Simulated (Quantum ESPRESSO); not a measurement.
# Ga2S2, 2 layers, AA' stacking, stepped through the field along the normal, part 2 of 4

Wanted: a table for Ga2S2, 2 layers, AA' stacking against the field along the normal, and what can be fitted to it.

Quantum ESPRESSO 7.5; plane-wave DFT, PBE, GBRV ultrasoft pseudopotentials.

So far. Step 2 (Variable-cell relaxation of the reference):  The last row is no step: it is a fresh SCF in the final cell with a new plane-wave basis, -0 meV from the row before.

## 3. Ground state, 0 V/Å

The self-consistent run of this member.

Level of this step: plane-wave DFT, PBE, GBRV ultrasoft pseudopotentials (Quantum ESPRESSO 7.5).

Input file m0.scf.in:

```
&control
  prefix = 'm0.scf'
  outdir = './out'
  pseudo_dir = './pseudo'
  calculation = 'scf'
  tprnfor = .true.
  tefield = .true.
  dipfield = .true.
/
&system
  ibrav = 0
  nat = 8
  ntyp = 2
  ecutwfc = 40
  ecutrho = 200
  occupations = 'smearing'
  smearing = 'fd'
  degauss = 0.002
  edir = 3
  emaxpos = 0.97
  eopreg = 0.04
  eamp = 0.0
  nbnd = 56
/
&electrons
  conv_thr = 1e-09
  mixing_beta = 0.4
  electron_maxstep = 120
  mixing_mode = 'plain'
/
ATOMIC_SPECIES
  S   32.0600  s_pbe_v1.4.uspp.F.UPF
  Ga  69.7230  ga_pbe_v1.4.uspp.F.UPF
CELL_PARAMETERS angstrom
  3.58956031700000 0.00000000000000 0.00000000000000
  -1.79478015800000 3.10865042300000 0.00000000000000
  0.00000000000000 0.00000000000000 29.07750322100000
ATOMIC_POSITIONS crystal
  S   0.333333333300 0.666666666700 0.286504982100
  Ga  0.000000000000 0.000000000000 0.324155604500
  Ga  0.000000000000 0.000000000000 0.408438148000
  S   0.333333333300 0.666666666700 0.445968857800
  S   0.000000000000 0.000000000000 0.554031142200
  Ga  0.333333333300 0.666666666700 0.591561852000
  Ga  0.333333333300 0.666666666700 0.675844395500
  S   0.000000000000 0.000000000000 0.713495017900
K_POINTS automatic
  12 12 1 0 0 0
```

Launch:

```bash
$ OMP_NUM_THREADS=1 mpirun -n 4 pw.x -nk 4 -in m0.scf.in > m0.scf.out
```

Output:

```text
[banner, memory and clock lines left out]
Program PWSCF v.7.5 starts
[citation notice left out]

[...]
bravais-lattice index     =            0
     lattice parameter (alat)  =       6.7833  a.u.
     unit-cell volume          =    2189.6104 (a.u.)^3
     number of atoms/cell      =            8
     number of atomic types    =            2
     number of electrons       =       100.00
     number of Kohn-Sham states=           56
     kinetic-energy cutoff     =      40.0000  Ry
     charge density cutoff     =     200.0000  Ry
     scf convergence threshold =      1.0E-09
     mixing beta               =       0.4000
     number of iterations used =            8  plain     mixing
     Exchange-correlation=  SLA  PW   PBX  PBC
                           (   1   4   3   4   0   0   0)

[...]
PseudoPot. # 1 for S  read from file:
     ./pseudo/s_pbe_v1.4.uspp.F.UPF
     Pseudo is Ultrasoft + core correction, Zval =  6.0
     Generated by new atomic code, or converted to UPF format
     Using radial grid of  907 points,  6 beta functions with:
                l(1) =   0
                l(2) =   0
                l(3) =   1
                l(4) =   1
                l(5) =   2
                l(6) =   2
     Q(r) pseudized with  8 coefficients,  rinner =    1.300   1.300   1.300
                                                       1.300   1.300

     PseudoPot. # 2 for Ga read from file:
     ./pseudo/ga_pbe_v1.4.uspp.F.UPF
     Pseudo is Ultrasoft + core correction, Zval = 19.0
     Generated by new atomic code, or converted to UPF format
     Using radial grid of  871 points,  6 beta functions with:
                l(1) =   0
                l(2) =   0
                l(3) =   1
                l(4) =   1
                l(5) =   2
                l(6) =   2
     Q(r) pseudized with  8 coefficients,  rinner =    1.250   1.250   1.250
                                                       1.250   1.250

     atomic species   valence    mass     pseudopotential
     S                 6.00    32.06000     S ( 1.00)
     Ga               19.00    69.72300     Ga( 1.00)

     No symmetry found

[...]
number of k points=    74  Fermi-Dirac smearing, width (Ry)=  0.0020
[...]
Dense  grid:   104611 G-vectors     FFT dimensions: (  32,  32, 250)

     Smooth grid:    74963 G-vectors     FFT dimensions: (  27,  27, 225)

     Check: negative core charge=   -0.000001

     Initial potential from superposition of free atoms

     starting charge      95.9999, renormalised to     100.0000

     negative rho (up, down):  2.806E-03 0.000E+00

     Adding external electric field

     Computed dipole along edir(3) :
        Dipole               -0.0000 Ry au,         -0.0000 Debye
        Dipole field         -0.0000 Ry au,

        Potential amp.        0.0000 Ry
        Total length         52.7506 bohr

     Starting wfcs are   64 randomized atomic wfcs

     per-process dynamical memory:   236.5 Mb

     Self-consistent Calculation

     iteration #  1     ecut=    40.00 Ry     beta= 0.40
     Davidson diagonalization with overlap
     ethr =  1.00E-02,  avg # of iterations =  3.4

     negative rho (up, down):  1.512E-03 0.000E+00

     Adding external electric field

     Computed dipole along edir(3) :
        Dipole                0.0009 Ry au,          0.0023 Debye
        Dipole field          0.0000 Ry au,

        Potential amp.       -0.0005 Ry
        Total length         52.7506 bohr

     total energy              =   -1752.35055066 Ry
     estimated scf accuracy    <      17.09547362 Ry

     iteration #  2     ecut=    40.00 Ry     beta= 0.40
[...]
negative rho (up, down):  1.101E-03 0.000E+00

[...]
Dipole               -0.0007 Ry au,         -0.0018 Debye
[...]
total energy              =   -1757.73551049 Ry
     estimated scf accuracy    <       2.09323184 Ry

     iteration #  3     ecut=    40.00 Ry     beta= 0.40
[...]
negative rho (up, down):  8.087E-04 0.000E+00

[...]
Dipole                0.0010 Ry au,          0.0026 Debye
[...]
total energy              =   -1758.11219531 Ry
     estimated scf accuracy    <       0.29297825 Ry

     iteration #  4     ecut=    40.00 Ry     beta= 0.40
[...]
negative rho (up, down):  6.617E-04 0.000E+00

[...]
Dipole               -0.0029 Ry au,         -0.0074 Debye
[...]
total energy              =   -1758.12805053 Ry
     estimated scf accuracy    <       0.03957843 Ry

     iteration #  5     ecut=    40.00 Ry     beta= 0.40
[...]
negative rho (up, down):  5.723E-04 0.000E+00

[...]
Dipole                0.0005 Ry au,          0.0013 Debye
[...]
total energy              =   -1758.13383166 Ry
     estimated scf accuracy    <       0.05835227 Ry

     iteration #  6     ecut=    40.00 Ry     beta= 0.40
[...]
negative rho (up, down):  5.116E-04 0.000E+00

[...]
Dipole               -0.0008 Ry au,         -0.0021 Debye
[...]
total energy              =   -1758.13386369 Ry
     estimated scf accuracy    <       0.01555211 Ry

[...]
iteration # 13     ecut=    40.00 Ry     beta= 0.40
[...]
negative rho (up, down):  4.202E-04 0.000E+00

[...]
Dipole               -0.0000 Ry au,         -0.0000 Debye
[...]
total energy              =   -1758.13717318 Ry
     estimated scf accuracy    <       0.00000007 Ry

     iteration # 14     ecut=    40.00 Ry     beta= 0.40
[...]
negative rho (up, down):  4.191E-04 0.000E+00

[...]
Dipole                0.0000 Ry au,          0.0000 Debye
[...]
total energy              =   -1758.13717321 Ry
     estimated scf accuracy    <          5.3E-09 Ry

     iteration # 15     ecut=    40.00 Ry     beta= 0.40
[...]
negative rho (up, down):  4.185E-04 0.000E+00

[...]
Dipole                0.0000 Ry au,          0.0000 Debye
[...]
total energy              =   -1758.13717321 Ry
     estimated scf accuracy    <          2.2E-09 Ry

     iteration # 16     ecut=    40.00 Ry     beta= 0.40
[...]
negative rho (up, down):  4.175E-04 0.000E+00

[...]
Dipole                0.0000 Ry au,          0.0000 Debye
[...]
End of self-consistent calculation

          k = 0.0000 0.0000 0.0000 (  9279 PWs)   bands (ev):

   -93.1942 -93.1942 -93.1942 -93.1942 -93.1787 -93.1787 -93.1787 -93.1787
   -93.1529 -93.1528 -93.1317 -93.1316 -13.8146 -13.8126 -13.6728 -13.6728
   -13.6727 -13.6727 -13.6120 -13.6120 -13.6119 -13.6119 -13.5884 -13.5884
   -13.5884 -13.5884 -13.5480 -13.5369 -13.4396 -13.4396 -13.4395 -13.4395
   -13.0288 -12.9293 -12.6873 -12.6036  -5.7555  -5.5393  -3.2109  -2.6608
    -0.4829  -0.4829  -0.4153  -0.4153  -0.3508  -0.3508  -0.3180  -0.3180
    -0.0265   0.6566   2.8866   3.2496   4.0036   4.1034   5.7526   5.7529

          k = 0.0000 0.0962 0.0000 (  9309 PWs)   bands (ev):

   -93.1943 -93.1943 -93.1943 -93.1942 -93.1788 -93.1788 -93.1788 -93.1788
   -93.1530 -93.1529 -93.1318 -93.1317 -13.8203 -13.8175 -13.6979 -13.6948
   -13.6707 -13.6706 -13.6657 -13.6617 -13.6078 -13.6078 -13.5913 -13.5912
   -13.5862 -13.5862 -13.5114 -13.5068 -13.4401 -13.4400 -13.4302 -13.4301
   -12.9279 -12.8309 -12.6056 -12.5230  -5.6969  -5.4923  -3.1805  -2.6903
    -0.9847  -0.9289  -0.8363  -0.8055  -0.5978  -0.5255  -0.4530  -0.4146
     0.1159   0.6855   3.3044   3.5930   4.3843   4.4819   5.4189   5.4984

[...]
the Fermi energy is     1.5675 ev

!    total energy              =   -1758.13717321 Ry
     estimated scf accuracy    <          1.4E-10 Ry
     smearing contrib. (-TS)   =      -0.00000000 Ry
     internal energy E=F+TS    =   -1758.13717321 Ry

     The total energy is F=E-TS. E is the sum of the following terms:
     one-electron contribution =   -8929.63914698 Ry
     hartree contribution      =    4476.12903225 Ry
     xc contribution           =    -228.00356143 Ry
     ewald contribution        =    2923.37650294 Ry
     electric field correction =       0.00000000 Ry

     convergence has been achieved in  16 iterations

     negative rho (up, down):  4.175E-04 0.000E+00

     Forces acting on atoms (cartesian axes, Ry/au):

     atom    1 type  1   force =    -0.00000002   -0.00000000   -0.00329888
     atom    2 type  2   force =    -0.00000068   -0.00000030   -0.00220845
     atom    3 type  2   force =     0.00000076   -0.00000021    0.00014942
     atom    4 type  1   force =    -0.00000002    0.00000000   -0.00010543
     atom    5 type  1   force =    -0.00000001   -0.00000001    0.00010834
     atom    6 type  2   force =     0.00000007    0.00000057   -0.00013683
     atom    7 type  2   force =    -0.00000008   -0.00000003    0.00220233
     atom    8 type  1   force =    -0.00000001   -0.00000001    0.00328950

     Total force =     0.005612     Total SCF correction =     0.000114

[...]
```

Wall time 6.8 min (4 MPI ranks of Arm Neoverse V1, shared host); peak memory 1.4 GiB.

This step gave:

| Item | Value |
| --- | --- |
| free energy | -23920.6748 eV |
| Fermi energy | 1.567 eV |
| dipole along the normal | 0 e·Å |
| valence top, on the run's zero | 0.6855 eV |
| conduction bottom, on the run's zero | 2.797 eV |
| gap by band count | 2.111 eV |

## 4. Electrostatic potential, 0 V/Å

plot_num = 11 writes the bare and Hartree potential, from which vacuum levels or, in a crystal, the mean potential are read.

Input file m0.pot.in:

```
&inputpp
  prefix = 'm0.scf'
  outdir = './out'
  filplot = 'm0.pot.dat'
  plot_num = 11
/
```

Launch:

```bash
$ OMP_NUM_THREADS=1 mpirun -n 4 pp.x -in m0.pot.in > m0.pot.out
```

Output:

```text
[banner, memory and clock lines left out]
Program POST-PROC v.7.5 starts

          URL

     ./out/m0.scf.save/

     IMPORTANT: XC functional enforced from input :
     Exchange-correlation= PBE
                           (   1   4   3   4   0   0   0)
     Any further DFT definition will be discarded
     Please, verify this is what you really want

     Check: negative core charge=   -0.000001

     negative rho (up, down):  4.175E-04 0.000E+00

     Adding external electric field

     Computed dipole along edir(3) :
        Dipole                0.0000 Ry au,          0.0000 Debye
        Dipole field          0.0000 Ry au,

        Potential amp.       -0.0000 Ry
        Total length         52.7506 bohr

     Calling punch_plot, plot_num =  11

     Adding external electric field

     Computed dipole along edir(3) :
        Dipole                0.0000 Ry au,          0.0000 Debye
        Dipole field          0.0000 Ry au,

        Potential amp.       -0.0000 Ry
        Total length         52.7506 bohr

     Writing data to file  m0.pot.dat
     Message from routine chdens:
     namelist plot not found or invalid, exiting
```

Run time: 1.1 s. Hardware: 4 MPI ranks; peak memory 0.12 GiB; 4.3 s of CPU time.

Numbers from this step:

```
slope of the potential above                                          : 4.54e-5 eV/Å
upper vacuum line continued to the top atoms, over the valence top    : 5.968 eV
slope of the potential below                                          : -2.46e-5 eV/Å
lower vacuum line continued to the bottom atoms, over the valence top : 5.969 eV
vacuum level at the upper face over the valence top of the mesh       : 5.969 eV
vacuum level at the lower face over the valence top of the mesh       : 5.969 eV
```

Electrostatic potential energy of an electron, with the sawtooth; zero at the highest filled level of the SCF mesh. Potential energy, planar mean against z:

| z (Å) | potential energy, planar mean (eV) |
| --- | --- |
| 0 | 5.97 |
| 1 | 5.97 |
| 2 | 5.97 |
| 3 | 5.97 |
| 4 | 5.97 |
| 5 | 5.97 |
| 6 | 5.94 |
| 7 | 5.29 |
| 8 | -6.07 |
| 9 | -8.52 |
| 10 | -2.56 |
| 11 | 1.17 |
| 12 | -8.83 |
| 13 | -10.4 |
| 14 | 4.17 |
| 15 | 4.54 |
| 16 | -9.66 |
| 17 | -8.81 |
| 18 | 0.470 |
| 19 | -1.40 |
| 20 | -8.56 |
| 21 | -7.53 |
| 22 | 5.11 |
| 23 | 5.93 |
| 24 | 5.97 |
| 25 | 5.97 |
| 26 | 5.97 |
| 27 | 5.97 |
| 28 | 5.97 |

(Continued in part 3 of 4.)

[Logs are printed without paths, hosts, clocks, repeated set-up lines and the standing remarks that a program may print on its own settings, such as how far it seeks lower states.]

[Hosts, paths, dates, database ids (printed as entryN), source tags and the programs' standing remarks are cut or masked in the printed files.]

[Maps of the electrostatic potential energy from the unnamed code leave out the sawtooth potential of an applied field or a dipole correction, so their vacuum need not be flat; planar profiles and work functions include it.]
